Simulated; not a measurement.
# CaGeBH (built on the sites of a database entry of CaGaGeH): cost and accuracy of phonon frequencies, part 4 of 4

Wanted: the same phonon run on CaGeBH (built on the sites of a database entry of CaGaGeH) at several levels of theory.

DFT PBEsol, scalar-relativistic, plane waves, PAW (the session's first sound run).

So far, highest optical mode at the zone centre (no LO-TO term) (cm⁻¹): step 5 (phonons at this level, cutoff 420 eV, k-mesh 9×9×8, PBEsol, PAW) 1942; step 9 (phonons at this level, cutoff 420 eV, k-mesh 9×9×8 (run 3), PBE, PAW) 1957; step 11 (phonons at this level, cutoff 250 eV, k-mesh 9×9×8, PBEsol) 1911; step 13 (phonons at this level, cutoff 500 eV, k-mesh 9×9×8, r2SCAN+rVV10, PAW) 1997; step 15 (phonons at this level, cutoff 500 eV, k-mesh 9×9×8 (run 2), r2SCAN, PAW) 2000.

The structure was built from a prototype and need not be the compound's stable phase.

In doubt: the program warns that the response may not be converged on this k-mesh (steps 5, 7, 9, 11, 15), which bears on the force constants and all frequencies.

### 16. Relaxation at the next level, cutoff 1116 eV, k-mesh 6×6×6

B3LYP is a hybrid fitted on molecules; it is tried here to see how it carries over to a solid. Norm-conserving potentials are used, which need a higher cutoff. The cell is relaxed at this level first, starting from the base cell; the level goes from PBEsol, PAW to B3LYP, NC, with a 6×6×6 k mesh and a cutoff of 1116 eV. More than one thing changes, so a shift can't be laid on one alone.

This step: DFT B3LYP, scalar-relativistic, plane waves, norm-conserving pseudopotentials.

The input, input.yaml:

```yaml
crystal:
  lattice:
    - [3.6570500959, 2.644e-06, 0.0]
    - [-1.8285273377, 3.1670969639, 0.0]
    - [0.0, 0.0, 4.4953398932]
  atoms:
    - { symbol: Ca, position: [0.3333333333, 0.6666666667, -0.0175008999] }
    - { symbol: B, position: [0.0, 0.0, 0.5951904029] }
    - { symbol: Ge, position: [0.6666666667, 0.3333333333, 0.4618869984] }
    - { symbol: H, position: [0.0, 0.0, 0.8792234987] }
kpoints:
  mp_grid: { grid: [6, 6, 6] }
hamiltonian:
  xc: b3lyp
  pseudopotentials: { kind: nc }
scf:
  occupations: { method: fixed }
output:
  forces: true
  stress: true
  eigenvalues: true
relax:
  adjacent_minimum: "off"
  f_tol: 0.001
  max_steps: 60
  cell: { stress_tol: 0.01 }
```

Launch:

```bash
dft run input.yaml --threads 8 --pin off --max-ram 14336MiB --backend cpu --events-out ev --progress --plain --runs-dir out
```

Numbers of over 12 decimals in the logs are rounded to 6 here.

What it wrote:

```text
[...]
davidson cushion auto → on  (no smearing: the cushion is to keep the highest requested band from converging to the state above it; pin scf.eigensolver.cushion to override)
Crystal: 4 atoms, lattice volume = 52.066 Å³
Basis set: ecut = 1116 eV, 4345 PW (Γ), exchange–correlation on 80×80×100 points (8 copies of the dense FFT grid, shifted against one another)
[...]
cell:  # Å, volume = 54.6710 Å³
    - [3.696653, 2.67262013534573e-6, -2.6040817647344075e-18]
    - [-1.848329, 3.201394, 1.3020421867477485e-17]
    - [-3.2010162050132913e-18, 1.663292182327676e-17, 4.619652]
  atoms:
    - { symbol: Ca, position: [0.333333, 0.666667, -0.013197] }
    - { symbol: B, position: [1.175353674887078e-19, 3.526059062221705e-19, 0.597774] }
    - { symbol: Ge, position: [0.666667, 0.333333, 0.463692] }
    - { symbol: H, position: [-3.9542084589776666e-19, -1.1862618774754235e-18, 0.870531] }
[key lines of the parts left out:]
Free energy (F): -3498.706446 eV
Fermi energy:    9.183105 eV
P = ⅓ Tr σ = -0.0035 GPa (-0.035 kbar)
```

Elapsed: 12 min, on 8 threads of Arm Neoverse V2, shared host; peak memory 7.2 GiB.

The volume is 13.67 Å³/atom, +5.0 % against the base level.

### 17. Phonons at this level, cutoff 1116 eV, k-mesh 6×6×6

Phonons at this level's own cell. They come from finite displacements.

input.yaml, the sections that differ from step 16:

```yaml
crystal:
  lattice:
    - [3.696653139, 2.6726e-06, 0.0]
    - [-1.8483288841, 3.201394191, 0.0]
    - [0.0, 0.0, 4.619651527]
  atoms:
    - { symbol: Ca, position: [0.3333333333, 0.6666666667, -0.0131972959] }
    - { symbol: B, position: [0.0, 0.0, 0.5977741368] }
    - { symbol: Ge, position: [0.6666666667, 0.3333333333, 0.463692042] }
    - { symbol: H, position: [0.0, 0.0, 0.8705311172] }
output:
  eigenvalues: true
phonons:
  method: fd
  supercell: [1, 1, 1]
# kpoints, hamiltonian, scf: as in step 16
# relax: removed
```

What it wrote:

```text
[...]
Crystal: 4 atoms, lattice volume = 54.671 Å³
Basis set: ecut = 1116 eV, 4651 PW (Γ), exchange–correlation on 135×135×162 points (27 copies of the dense FFT grid, shifted against one another)
Bands: 18, of which v1, the nominal top of the filled ones, is band 14 counted from 1 (13 counted from 0)
Symmetry: 6 space group operations
k-points: 34 of 216 (time reversal used)
[...]
k-point 1: bands = [... 10 lower, 1.7667, 7.7818, 8.7148, 8.7148, 12.6324, 13.7926, 13.7926, 14.4915]
  k-point 2: bands = [... 10 lower, 1.0203, 8.6937, 8.9487, 8.9487, 12.7975, 13.0214, 13.0214, 13.8879]
  k-point 33: bands = [... 10 lower, 0.3854, 4.1776, 5.1413, 7.3622, 13.2578, 14.5173, 14.8743, 15.5333]
[...]
ASR residual: 4.372e-4 → 0.000e0 eV/Å²; symmetrization residual: 8.354e-5 eV/Å²
  largest component of a force at the reference: 7.0e-4 eV/Å
  ASR residual per site (eV/Å²): 6.36e-5 4.98e-5 4.37e-4 6.64e-6
[...]
[key lines of the parts left out:]
Free energy (F): -3498.706446 eV
Fermi energy:    9.183109 eV
```

It took 20 min on 8 threads; peak memory 13 GiB; 2.4 h of CPU time.

Without the LO-TO term. Patterns of degenerate modes are one choice out of their space. The modes at Γ (shares of kinetic energy by element, %):

```tsv
mode	frequency (cm⁻¹)	symmetry	Ca %	B %	Ge %	H %
1	0.0	acoustic	32	9	58	1
2	0.0	acoustic	32	9	58	1
3	0.0	acoustic	32	9	58	1
4	182.3	E	67	1	32	0
5	182.3	E	67	1	32	0
6	197.1	A1	68	5	27	0
7	434.2	A1	0	79	15	6
8	520.0	E	1	89	10	1
9	520.0	E	1	89	10	1
10	1110.3	E	1	1	0	98
11	1110.3	E	1	1	0	98
12	2009.9	A1	0	7	0	93
```

The highest optical mode at the zone centre (no LO-TO term) is 2009.9 cm⁻¹, +68.0 cm⁻¹ against the base run, at a volume +5.0 % from the base. Acoustic zeros apart, the lowest mode solved is real, 182 cm⁻¹.

### 18. Comparing the runs

Times are for 8 threads of Arm Neoverse V2, shared host. The runs compared:

```tsv
no.	level	highest optical mode at the zone centre (no LO-TO term) (cm⁻¹)	volume per atom (Å³)	lowest optical zone-centre mode (cm⁻¹)	time	memory (GiB)
1	PBEsol, PAW	1942	13.02	197.9	44 s	1.3
2	LDA, PAW	1968	12.55	205.2	40 s	1.2
3	PBE, PAW	1957	13.57	186.8	44 s	1.3
4	PBEsol, PAW, 250 eV	1911	12.97	204.2	61 s	1.5
5	r2SCAN+rVV10, PAW	1997	13.24	199.5	39 s	0.93
6	r2SCAN, PAW	2000	13.38	195.5	2.6 min	2.3
7	B3LYP, NC	2010	13.67	182.3	20 min	13
```

### 19. The ladder

All rungs together, with their cost.

Cost is the CPU time of the rung's last relaxation and its phonon run, which differ in method or in what they compute, so the costs are not like for like. Ladder, by row:

```tsv
level	volume (Å³/atom)	gap on mesh (eV)	highest optical mode at Γ (cm⁻¹)	lowest solved mode, acoustic zeros apart (cm⁻¹)	highest frequency (cm⁻¹)	zero-point energy (eV/cell)	mean ε∞	core-minutes
PBEsol, PAW	13.02	0.706	1942	197.9	–	–	12.28	5.7
LDA, PAW	12.55	0.583	1968	205.2	–	–	12.47	5.9
PBE, PAW	13.57	0.955	1957	186.8	–	–	11.89	6.8
PBEsol, PAW, 250 eV	12.97	0.625	1911	204.2	–	–	12.41	9.8
r2SCAN+rVV10, PAW	13.24	1.076	1997	199.5	–	–	–	7.5
r2SCAN, PAW	13.38	1.142	2000	195.5	–	–	10.72	21.7
B3LYP, NC	13.67	2.18	2010	182.3	–	–	–	235.5
```

### 20. Outcome

| Item | Value |
| --- | --- |
| highest optical mode at the zone centre (no LO-TO term), PBEsol, PAW | 1942 cm⁻¹ |
| highest optical mode at the zone centre (no LO-TO term), LDA, PAW | 1968 cm⁻¹ |
| highest optical mode at the zone centre (no LO-TO term), PBE, PAW | 1957 cm⁻¹ |
| highest optical mode at the zone centre (no LO-TO term), PBEsol, PAW, 250 eV | 1911 cm⁻¹ |
| highest optical mode at the zone centre (no LO-TO term), r2SCAN+rVV10, PAW | 1997 cm⁻¹ |
| highest optical mode at the zone centre (no LO-TO term), r2SCAN, PAW | 2000 cm⁻¹ |
| highest optical mode at the zone centre (no LO-TO term), B3LYP, NC | 2010 cm⁻¹ |

**Reading.** Across the rungs the highest optical mode at the zone centre (no LO-TO term) spans 1911 cm⁻¹ (PBEsol, PAW, 250 eV) to 2010 cm⁻¹ (B3LYP, NC), a spread of 5.1 % of the base value, while the cell spans 12.55 (LDA, PAW) to 13.67 Å³/atom (B3LYP, NC). The phonon runs cost from 4.7 min (LDA, PAW) to 2.4 h (B3LYP, NC) of CPU time. The rungs differ in method, mesh or in what they compute (field response, Raman tensors), so these times are not like for like. The lowest optical mode at Γ spans 182 cm⁻¹ (B3LYP, NC) to 205 cm⁻¹ (LDA, PAW). Each level has its own relaxed cell, and hybrids run on coarser k meshes. With the field response the log warns that the k mesh is coarse for the force constants too, so the frequencies may not be converged. The program warns that a cutoff lies under the one recommended for the potentials. The starting cell was built on a prototype and not taken from a measurement, so the phase need not exist. These are harmonic frequencies at zero temperature: anharmonic shifts, linewidths and thermal expansion are left out.

[Logs are printed without paths, hosts, clocks, repeated set-up lines and the standing remarks that a program may print on its own settings, such as how far it seeks lower states.]

[Hosts, paths, dates, database ids (printed as entryN), source tags and the programs' standing remarks are cut or masked in the printed files.]
